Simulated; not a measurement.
# Dielectric response of RbCl (110) films, part 5 of 6

Wanted: ε of rocksalt RbCl (110) by finite fields on slabs, and the band edges against the vacuum where run.

Plane-wave DFT, PBE, built-in PAW (set soft_1); PAW set soft_1 (the session's first sound run).

So far, gap on the k-mesh (eV): step 2 (relaxing the film, 10 atoms, units 5) 4.16; step 15 (relaxation, 24 atoms, units 12) 4.24; step 17 (single point on the relaxed film, 24 atoms, units 12) 4.24; step 18 (single point, 24 atoms, units 12, field 0.1 V/Å) 3.08; step 19 (single point, 24 atoms, units 12, field -0.1 V/Å) 3.08.

## Step 21: Field on, atoms free, 24 atoms, units 12, field 0.05 V/Å

This step: plane-wave DFT, PBE, built-in PAW (set soft_1); PAW set soft_1.

The same pair of relaxations in the field for this thickness.

input.yaml

```yaml
crystal:
  lattice:
    - [4.65276262, 0.0, 0.0]
    - [0.0, 6.58, 0.0]
    - [0.0, 0.0, 43.5901944111]
  atoms:
    - { symbol: Rb, position: [0.5, 0.5, 0.1996476665] }
    - { symbol: Cl, position: [0.5, 0.0, 0.1986436994] }
    - { symbol: Rb, position: [0.0, 0.0, 0.250827791] }
    - { symbol: Cl, position: [0.0, 0.5, 0.2511290091] }
    - { symbol: Rb, position: [0.5, 0.5, 0.3074021993] }
    - { symbol: Cl, position: [0.5, 0.0, 0.3072930972] }
    - { symbol: Rb, position: [0.0, 0.0, 0.3620832524] }
    - { symbol: Cl, position: [0.0, 0.5, 0.3621039756] }
    - { symbol: Rb, position: [0.5, 0.5, 0.4173353688] }
    - { symbol: Cl, position: [0.5, 0.0, 0.4173465191] }
    - { symbol: Rb, position: [0.0, 0.0, 0.472412075] }
    - { symbol: Cl, position: [0.0, 0.5, 0.4724406082] }
    - { symbol: Rb, position: [0.5, 0.5, 0.5275879175] }
    - { symbol: Cl, position: [0.5, 0.0, 0.527559398] }
    - { symbol: Rb, position: [0.0, 0.0, 0.582664625] }
    - { symbol: Cl, position: [0.0, 0.5, 0.5826534853] }
    - { symbol: Rb, position: [0.5, 0.5, 0.6379167427] }
    - { symbol: Cl, position: [0.5, 0.0, 0.6378960259] }
    - { symbol: Rb, position: [0.0, 0.0, 0.6925977978] }
    - { symbol: Cl, position: [0.0, 0.5, 0.6927069037] }
    - { symbol: Rb, position: [0.5, 0.5, 0.7491722099] }
    - { symbol: Cl, position: [0.5, 0.0, 0.7488709929] }
    - { symbol: Rb, position: [0.0, 0.0, 0.8003523358] }
    - { symbol: Cl, position: [0.0, 0.5, 0.801356304] }
kpoints:
  mp_grid: { grid: [6, 4, 1] }
hamiltonian:
  xc: pbe
  pseudopotentials: { kind: paw, paw: { folder: soft_1 } }
scf:
  occupations: { method: fixed }
  convergence: { dr2_threshold: 1.0e-10 }
efield:
  axis: 3
  dipole_correction: true
  ramp_position: 0.97
  ramp_width: 0.06
  amplitude: 0.05
relax:
  f_tol: 0.0006
  max_steps: 70
output:
  write_potential: true
  write_density: true
  volumetric_format: npy
```

Started as:

```console
> dft run input.yaml --threads 4 --pin off --max-ram 8192MiB --backend cpu --events-out ev --progress --plain --runs-dir out
```

Numbers of over 12 decimals in the logs are rounded to 6 here.

The program printed:

```text
[...]
Crystal: 24 atoms, lattice volume = 1334.522 Å³
Basis set: ecut = 420 eV, 26063 PW (Γ), exchange–correlation on 64×90×600 points (8 copies of the dense FFT grid, shifted against one another)
Bands: 120, of which v1, the nominal top of the filled ones, is band 96 counted from 1 (95 counted from 0)
Symmetry: 4 space group operations
k-points: 12 of 24
[...]
- { symbol: Rb, position: [0.500000, 0.500000, 0.637985] }
    - { symbol: Cl, position: [0.500000, 0.0, 0.637831] }
    - { symbol: Rb, position: [0.0, 0.0, 0.692814] }
    - { symbol: Cl, position: [0.0, 0.500000, 0.692492] }
    - { symbol: Rb, position: [0.500000, 0.500000, 0.749157] }
    - { symbol: Cl, position: [0.500000, 0.0, 0.748881] }
    - { symbol: Rb, position: [0.0, 0.0, 0.800625] }
    - { symbol: Cl, position: [0.0, 0.500000, 0.801043] }
[key lines of the parts left out:]
SCF converged after 7 iterations
Free energy (F): -52208.505259 eV
Fermi energy:    -0.922854 eV
Dipole field:    D = 0.028673 V/Å  (p = 0.211466 e·Å, saw-weighted, corrected)
```

Elapsed: 2.7 min, on 4 threads of Arm Neoverse V1, shared host; peak memory 3.4 GiB.

Step by step:

```
step  energy less that of the first step (eV)  largest force component (eV/Å)
   1                                   0.0000                          0.0283
   2                                  -0.0017                          0.0078
   3                                  -0.0018                          0.0006
```

The run keeps the 4 symmetry operations that it works with, so distortions that break them were not tested.

The atoms that moved most (Å):

```
atom     dx     dy      dz  length
Cl24  0.000  0.000  -0.014   0.014
Rb23  0.000  0.000   0.012   0.012
 Rb1  0.000  0.000   0.011   0.011
 Cl2  0.000  0.000  -0.011   0.011
Rb19  0.000  0.000   0.009   0.009
Cl20  0.000  0.000  -0.009   0.009
 Rb5  0.000  0.000   0.008   0.008
 Cl6  0.000  0.000  -0.008   0.008
```

The relaxed structure:

```xyz
24
Lattice="4.6528 0.0000 0.0000 0.0000 6.5800 0.0000 0.0000 0.0000 43.5902" Properties=species:S:1:pos:R:3
Rb    2.3264    3.2900    8.7142
Cl    2.3264    0.0000    8.6479
Rb    0.0000    0.0000   10.9336
Cl    0.0000    3.2900   10.9477
Rb    2.3264    3.2900   13.4076
Cl    2.3264    0.0000   13.3871
Rb    0.0000    0.0000   15.7867
Cl    0.0000    3.2900   15.7809
Rb    2.3264    3.2900   18.1983
Cl    2.3264    0.0000   18.1860
Rb    0.0000    0.0000   20.5982
Cl    0.0000    3.2900   20.5881
Rb    2.3264    3.2900   23.0018
Cl    2.3264    0.0000   22.9924
Rb    0.0000    0.0000   25.4045
Cl    0.0000    3.2900   25.3917
Rb    2.3264    3.2900   27.8099
Cl    2.3264    0.0000   27.8032
Rb    0.0000    0.0000   30.1999
Cl    0.0000    3.2900   30.1858
Rb    2.3264    3.2900   32.6559
Cl    2.3264    0.0000   32.6439
Rb    0.0000    0.0000   34.8994
Cl    0.0000    3.2900   34.9176
```

The relaxation took 3 steps and lowered the energy by 0.0018 eV; the largest force on the free atoms ends at 5.7e-4 eV/Å.

The dipole is 0.211 e·Å, and the gap on the mesh 4.023 eV.

## Step 22: Relaxing in the field, 24 atoms, units 12, field -0.05 V/Å

The opposite sign, again from the field-free geometry; the difference of the two cancels what relaxes without a field.

Changes to input.yaml since step 21:

```diff
@@ -43,3 +43,3 @@
   ramp_width: 0.06
-  amplitude: 0.05
+  amplitude: -0.05
 relax:
```

The program printed:

```text
[...]
Crystal: 24 atoms, lattice volume = 1334.522 Å³
Basis set: ecut = 420 eV, 26063 PW (Γ), exchange–correlation on 64×90×600 points (8 copies of the dense FFT grid, shifted against one another)
Bands: 120, of which v1, the nominal top of the filled ones, is band 96 counted from 1 (95 counted from 0)
Symmetry: 4 space group operations
k-points: 12 of 24
[...]
- { symbol: Rb, position: [0.500000, 0.500000, 0.637838] }
    - { symbol: Cl, position: [0.500000, 0.0, 0.637972] }
    - { symbol: Rb, position: [0.0, 0.0, 0.692417] }
    - { symbol: Cl, position: [0.0, 0.500000, 0.692888] }
    - { symbol: Rb, position: [0.500000, 0.500000, 0.749173] }
    - { symbol: Cl, position: [0.500000, 0.0, 0.748851] }
    - { symbol: Rb, position: [0.0, 0.0, 0.800089] }
    - { symbol: Cl, position: [0.0, 0.500000, 0.801609] }
[key lines of the parts left out:]
SCF converged after 7 iterations
Free energy (F): -52208.505259 eV
Fermi energy:    -0.922857 eV
Dipole field:    D = -0.028674 V/Å  (p = -0.211469 e·Å, saw-weighted, corrected)
```

Elapsed: 2.7 min, on 4 threads; peak memory 3.4 GiB.

Relaxation path:

```
step  energy less that of the first step (eV)  largest force component (eV/Å)
   1                                   0.0000                          0.0283
   2                                  -0.0017                          0.0078
   3                                  -0.0018                          0.0006
```

The run keeps the 4 symmetry operations that it works with, so distortions that break them were not tested.

The atoms that moved most (Å):

```
atom     dx     dy      dz  length
 Cl2  0.000  0.000   0.014   0.014
 Rb1  0.000  0.000  -0.012   0.012
Rb23  0.000  0.000  -0.011   0.011
Cl24  0.000  0.000   0.011   0.011
 Rb5  0.000  0.000  -0.009   0.009
 Cl6  0.000  0.000   0.009   0.009
Rb19  0.000  0.000  -0.008   0.008
Cl20  0.000  0.000   0.008   0.008
```

Final coordinates:

```xyz
24
Lattice="4.6528 0.0000 0.0000 0.0000 6.5800 0.0000 0.0000 0.0000 43.5902" Properties=species:S:1:pos:R:3
Rb    2.3264    3.2900    8.6908
Cl    2.3264    0.0000    8.6726
Rb    0.0000    0.0000   10.9343
Cl    0.0000    3.2900   10.9463
Rb    2.3264    3.2900   13.3903
Cl    2.3264    0.0000   13.4044
Rb    0.0000    0.0000   15.7803
Cl    0.0000    3.2900   15.7870
Rb    2.3264    3.2900   18.1857
Cl    2.3264    0.0000   18.1985
Rb    0.0000    0.0000   20.5884
Cl    0.0000    3.2900   20.5977
Rb    2.3264    3.2900   22.9920
Cl    2.3264    0.0000   23.0021
Rb    0.0000    0.0000   25.3919
Cl    0.0000    3.2900   25.4042
Rb    2.3264    3.2900   27.8035
Cl    2.3264    0.0000   27.8093
Rb    0.0000    0.0000   30.1826
Cl    0.0000    3.2900   30.2031
Rb    2.3264    3.2900   32.6566
Cl    2.3264    0.0000   32.6425
Rb    0.0000    0.0000   34.8760
Cl    0.0000    3.2900   34.9423
```

The relaxation took 3 steps and lowered the energy by 0.0018 eV; the largest force on the free atoms ends at 5.7e-4 eV/Å.

The dipole is -0.211 e·Å, and the gap on the mesh 4.023 eV.

## Step 23: Response with the atoms relaxed, 24 atoms, units 12

This step: plane-wave DFT, PBE, built-in PAW (set soft_1); response to a field along the normal, atoms relaxed; PAW set soft_1.

This step gave:

| Property | Result |
| --- | --- |
| equivalent conductor thickness p/(ε₀AE) | 25.00 Å |
| inner field over outer field | 0.1951 |
| local ε in the middle | 5.126 |

Local field over the applied field, running mean. From the potentials at -0.05 and 0.05 V/Å; running mean over 2.326 Å, taken twice. Local field over applied field against z:

z (Å), local field over applied field and a bar from the least value:
```
        4      0.998 ##############################
        5      0.982 ##############################
        6      0.932 ############################
        7      0.587 ####################
        8      0.142 #########
        9     -0.215 #
       10      0.146 #########
       11      0.569 ####################
       12      0.300 #############
       13      0.025 #######
       14      0.043 #######
       15      0.180 ##########
       16      0.319 ##############
       17      0.207 ###########
       18      0.099 ########
       19      0.137 #########
       20      0.174 ##########
       21      0.195 ###########
       22      0.194 ###########
       23      0.196 ###########
       24      0.156 ##########
       25      0.113 #########
       26      0.158 ##########
       27      0.237 ############
       28      0.306 #############
       29      0.123 #########
       30     -0.074 ####
       31      0.166 ##########
       32      0.403 ################
       33      0.362 ###############
       34      0.023 #######
       35     -0.248 
       36      0.305 #############
       37      0.824 ##########################
       38      0.937 #############################
```

The induced dipole is that of a conductor 25.00 Å thick.

## Step 24: Electronic ε from the series

This step: plane-wave DFT, PBE, built-in PAW (set soft_1); permittivity from the thickness series, atoms held; PAW set soft_1.

Each added layer adds t(1 − 1/ε) to the dipole term, so the slope against thickness gives ε without a choice of where the film ends.

Numbers from this step:

```yaml
slope: 0.5662
intercept_of_the_fit: 1.739 Å
eps_of_the_interior: 2.305
```

Table of equivalent conductor thickness by distance between the outer atoms:

```
distance between the outer atoms (Å)  equivalent conductor thickness (Å)
                                9.45                                7.09
                               16.66                                11.2
                               26.27                                16.6
```

By hand, from the thinnest and the thickest film: slope = (16.615 − 7.090) / (26.272 − 9.451) = 0.566, so ε = 1/(1 − 0.566) = 2.31.

## Step 25: Static ε from the series

This step: plane-wave DFT, PBE, built-in PAW (set soft_1); permittivity from the thickness series, atoms relaxed; PAW set soft_1.

The same fit for the relaxed films. The nearer its slope lies to 1, the more ε hangs on small errors.

This step gave:

```yaml
slope: 0.8127
intercept_of_the_fit: 3.648 Å
eps_of_the_interior: 5.339
```

Equivalent conductor thickness against distance between the outer atoms:

```
distance between the outer atoms (Å)  equivalent conductor thickness (Å)
                                9.45                                11.3
                               26.27                                25.0
```

By hand, from the thinnest and the thickest film: slope = (24.998 − 11.329) / (26.270 − 9.451) = 0.813, so ε = 1/(1 − 0.813) = 5.34. One nm of such a film has the capacitance of 3.9/5.34 = 0.73 nm of SiO₂ (its equivalent oxide thickness).

## Step 26: The bulk crystal

This step: plane-wave DFT, PBE, built-in PAW (set soft_1); PAW set soft_1.

System of this step: rocksalt RbCl. It takes space group Fm-3m (No. 225, cubic). Conventional cell: a = 6.580 Å, b = 6.580 Å, c = 6.580 Å, α = 90.00°, β = 90.00°, γ = 90.00°. Nearest to Rb lie 6 Cl at 3.29 Å. Nearest to Cl lie 6 Rb at 3.29 Å. Farther neighbours and most contacts between anions are not listed.

Band edges are better read in the bulk than in a thin slab, where confinement and surface states shift them. The bulk run gives them against its mean potential.

input.yaml

```yaml
crystal:
  lattice:
    - [0.0, 3.29, 3.29]
    - [3.29, 0.0, 3.29]
    - [3.29, 3.29, 0.0]
  atoms:
    - { symbol: Rb, position: [0.0, 0.0, 0.0] }
    - { symbol: Cl, position: [0.5, 0.5, 0.5] }
kpoints:
  mp_grid: { grid: [8, 8, 8] }
  band_path: { path: [VBM, CBM], npoints: 1 }
hamiltonian:
  xc: pbe
  pseudopotentials: { kind: paw, paw: { folder: soft_1 } }
scf:
  occupations: { method: fixed }
  convergence: { dr2_threshold: 1.0e-09 }
output:
  eigenvalues: true
checkpoint:
  write: bulk.run
  compress: false
  write_wavefunctions: false
```

The program printed:

```text
[...]
Crystal: 2 atoms, lattice volume = 71.223 Å³
Basis set: ecut = 420 eV, 1411 PW (Γ)
Bands: 12, of which v1, the nominal top of the filled ones, is band 8 counted from 1 (7 counted from 0)
Symmetry: 48 space group operations
[...]
k-points: 29 of 512
[...]
SCF iter   1: F=—  HF=-4351.441911 eV  |F-HF|=—  |Δ(HF+E_count)|=         —  Δρ=3.73e-2  dr2=1.78e0  ethr=3.10e-3  ⟨swp⟩=6.1  Hψ=2022  notcnv=0  defer=54
[...]
SCF iter   8: F=-4350.773171 eV  HF=-4350.773171 eV  |F-HF|=0.00e0  |Δ(HF+E_count)|=   1.03e-9  Δρ=3.11e-7  dr2=3.45e-11  ethr=6.25e-12  ⟨swp⟩=7.4  Hψ=1958  notcnv=0
SCF 1 converged in 8 iterations: F = -4350.773171 eV  dr2 = 3.45e-11
[...]
SCF converged after 8 iterations
Free energy (F): -4350.773171 eV
[...]
Internal energy: -4350.773171 eV  (E = F + TS)
E sigma→0 (E₀):  -4350.773171 eV
Fermi energy:    1.020263 eV
[...]
--- Band table (eV; the first three rows and the last of 29) ---
  k-point 0: bands = [... 4 lower, -6.9468, 1.0203, 1.0203, 1.0203, 6.0234, 9.0057, 9.0057, 9.0057]
  k-point 1: bands = [... 4 lower, -6.9429, 0.8660, 0.9677, 0.9677, 6.3860, 8.8891, 9.2001, 9.2001]
  k-point 2: bands = [... 4 lower, -6.9334, 0.5422, 0.8456, 0.8456, 7.2860, 8.7837, 9.7614, 9.7614]
  k-point 28: bands = [... 4 lower, -6.9348, 0.5802, 0.7835, 0.7835, 8.6882, 8.6882, 10.3540, 10.3861]
```

Wall time 0.93 s (4 threads); peak memory 0.29 GiB; 3 s of CPU time.

Numbers from this step:

| Item | Value |
| --- | --- |
| gap on the k-mesh | 5.003 eV |
| gap along the path | 5.003 eV |
| smallest direct gap along the path | 5.003 eV |
| gap, the smaller of path and mesh | 5.003 eV |

The gap is 5.00 eV.

## Step 27: Band edges against the vacuum, levels PBE

This step: plane-wave DFT, PBE, built-in PAW (set soft_1); band edges against the vacuum, bulk levels by PBE; PAW set soft_1.

System of this step: RbCl (110), 12 units. The cell holds 24 atoms: 12 Rb and 12 Cl. Its edges and angles: a = 4.653 Å, b = 6.580 Å, c = 43.590 Å, α = 90.0°, β = 90.0°, γ = 90.0°. It derives from RbCl (rocksalt RbCl). Vacuum lies along c.

The averaged potential in the middle of the thickest slab ties the bulk's levels to the vacuum level.

align.yaml

```yaml
surface:
  bulk: { run: bulk.run }
  slab: { run: end12.run, axis: 3 }
  face: plus
  period: 2.32638
```

Started as:

```console
> dft align-bands align.yaml -- --threads 4 --pin off
```

The program printed:

```text
plus face
ionisation energy 5.976 eV
electron affinity 0.973 eV
  bulk: levels by pbe on the potential of pbe; from 20.63 to 22.96 Å its average varies by 0.3237 eV and climbs by +0.0000; the bulk's density to 3.33 % (its layers are strained against the bulk's: take a thicker slab or side, or run the bulk at their strain)
  vacuum: slopes by 0.0000 eV/Å; line-up 5.3984 eV
  the slab's own level stands +0.348 eV from the bulk's
  of the slab's run: its band edges are its mesh's, and a band can turn off it. A run with kpoints.band_path: { path: [VBM, CBM], npoints: 1 } finds the zone's; about 21.795 Å the layers repeat after 2.4039 Å and not after the period of 2.3264 Å: give that distance, and run the bulk at this side's strain, or take a thicker slab or side; the potential's macroscopic average varies by 0.3237 eV from 20.632 to 22.958 Å, more than 0.03 eV: the crystal is too thin there to have an interior, or the window reaches out of it, or the period is not the layers'
```

Wall time 0.06 s (4 threads).

This step gave:

```yaml
ionisation_energy: 5.976 eV
electron_affinity: 0.9731 eV
slab_level_shift: 0.3482 eV
```

Check by hand: ionisation energy less affinity, 5.98 − (0.97) = 5.00 eV, is the bulk gap at this level.

The program warns that the averaged potential varies by 0.32 eV in the slab's middle, which these edges carry as an error.

## Step 28: The bulk with HSE06, k-mesh 6×6×6

This step: plane-wave DFT, HSE06, built-in PAW (set soft_1); PAW set soft_1.

System of this step: rocksalt RbCl. Symmetry: Fm-3m, No. 225, cubic system. The conventional cell has a = 6.580 Å, b = 6.580 Å, c = 6.580 Å, α = 90.00°, β = 90.00°, γ = 90.00°. Nearest to Rb lie 6 Cl at 3.29 Å. Nearest to Cl lie 6 Rb at 3.29 Å. Farther neighbours and most contacts between anions are not listed.

A hybrid functional removes part of the gap error, and is affordable in the small bulk cell.

input.yaml, the sections that differ from step 26:

```yaml
kpoints:
  mp_grid: { grid: [6, 6, 6] }
hamiltonian:
  xc: hse06
  pseudopotentials: { kind: paw, paw: { folder: soft_1 } }
scf:
  occupations: { method: fixed }
  convergence: { dr2_threshold: 1.0e-08 }
checkpoint:
  write: bulk-hse.run
  compress: false
  write_wavefunctions: false
# crystal, output: as in step 26
```

Started as:

```console
> dft run input.yaml --threads 4 --pin off --max-ram 8192MiB --backend cpu --events-out ev --progress --plain --runs-dir out
```

The program printed:

```text
[...]
davidson cushion auto → on  (no smearing: the cushion is to keep the highest requested band from converging to the state above it; pin scf.eigensolver.cushion to override)
Crystal: 2 atoms, lattice volume = 71.223 Å³
Basis set: ecut = 420 eV, 1411 PW (Γ)
Bands: 12, of which v1, the nominal top of the filled ones, is band 8 counted from 1 (7 counted from 0)
Symmetry: 48 space group operations
[...]
k-points: 16 of 216
[...]
SCF iter   1: F=—  HF=-4351.409888 eV  |F-HF|=—  |Δ(HF+E_count)|=         —  Δρ=3.63e-2  dr2=1.71e0  ethr=1.00e-1  ⟨swp⟩=6.6  Hψ=709  notcnv=0
[...]
SCF iter   4: F=-4350.772021 eV  HF=-4350.770732 eV  |F-HF|=1.29e-3  |Δ(HF+E_count)|=   8.35e-3  Δρ=1.45e-3  dr2=1.31e-3  ethr=8.09e-5  ⟨swp⟩=4.2  Hψ=592  notcnv=0  defer=1
SCF 1 stopped early in 4 iterations: F = -4350.772021 eV  dr2 = 1.31e-3
[...]
Exchange kernel: α = 0.2500, screened, ω = 0.2079 Å⁻¹, Wigner–Seitz truncation, v(0) = 1046.9087 eV·Å³, q-mesh 6×6×6, nearest image of the exchange supercell L = 27.92 Å, pair-density grid 18×18×18, without the augmentation charges, whose exchange is taken in its separable form by FFT convolution over the k-point mesh (sized by the pseudopotential files, 27×27×27 at the most), smooth part of the exact exchange by density-matrix convolution
Frozen-core exchange: fock
SCF iter   1: F=—  HF=-4354.035098 eV  |F-HF|=—  |Δ(HF+E_count)|=         —  Δρ=3.00e-3  dr2=6.52e-3  ethr=8.21e-5  ⟨swp⟩=5.1  Hψ=750  notcnv=0
[...]
SCF iter   5: F=-4354.037378 eV  HF=-4354.037378 eV  |F-HF|=8.16e-8  |Δ(HF+E_count)|=   1.64e-5  Δρ=2.20e-5  dr2=2.97e-7  ethr=1.06e-8  ⟨swp⟩=4.8  Hψ=692  notcnv=0
SCF 2 stopped early in 5 iterations: F = -4354.037378 eV  dr2 = 2.97e-7
hybrid outer 1: dexx = +1.835e-3 eV, tail = 2.38e-6 eV
[...]
Frozen-core exchange: fock
SCF iter   1: F=—  HF=-4354.037371 eV  |F-HF|=—  |Δ(HF+E_count)|=         —  Δρ=1.08e-5  dr2=3.99e-8  ethr=7.43e-8  ⟨swp⟩=3.6  Hψ=537  notcnv=0
[...]
SCF iter   2: F=-4354.037371 eV  HF=-4354.037371 eV  |F-HF|=1.62e-9  |Δ(HF+E_count)|=   9.48e-9  Δρ=5.45e-6  dr2=7.17e-9  ethr=1.87e-10  ⟨swp⟩=4.2  Hψ=647  notcnv=0
SCF 3 converged in 2 iterations: F = -4354.037371 eV  dr2 = 7.17e-9
hybrid outer 2: dexx = +2.117e-8 eV, tail = 1.57e-8 eV, Δε = 9.71e-4 eV (about 9.00e-5 eV left of the loop's levels)
hybrid SCF converged: 2 outer / 7 inner (+4 warm-up), last move |dexx| = 2.12e-8 eV, tail = 1.57e-8 eV
[...]
Free energy (F): -4354.037371 eV
Frozen-core exchange: fock
[...]
Internal energy: -4354.037371 eV  (E = F + TS)
E sigma→0 (E₀):  -4354.037371 eV
Fermi energy:    0.037559 eV
[...]
--- Band table (eV; the first three rows and the last of 16) ---
  k-point 0: bands = [... 4 lower, -8.3376, 0.0376, 0.0376, 0.0376, 6.3347, 9.4398, 9.4398, 9.4398]
  k-point 1: bands = [... 4 lower, -8.3291, -0.2173, -0.0543, -0.0543, 6.9637, 9.2332, 9.7994, 9.7994]
  k-point 2: bands = [... 4 lower, -8.3124, -0.6540, -0.2293, -0.2293, 8.3227, 9.2082, 10.7990, 10.7990]
  k-point 15: bands = [... 4 lower, -8.3519, -0.3348, -0.2570, -0.1461, 8.2564, 9.9656, 10.3261, 11.4351]
```

Wall time 7.1 s (4 threads); peak memory 1.6 GiB; 24 s of CPU time.

This step gave:

```yaml
gap_on_the_k_mesh: 6.297 eV
```

The gap is 6.30 eV.

[end of part 5 of 6]

[Logs are printed without paths, hosts, clocks, repeated set-up lines and the standing remarks that a program may print on its own settings, such as how far it seeks lower states.]

[Hosts, paths, dates, database ids (printed as entryN), source tags and the programs' standing remarks are cut or masked in the printed files.]

[Maps of the electrostatic potential energy from the program leave out the sawtooth potential of an applied field or a dipole correction, so their vacuum need not be flat; planar profiles and work functions include it.]
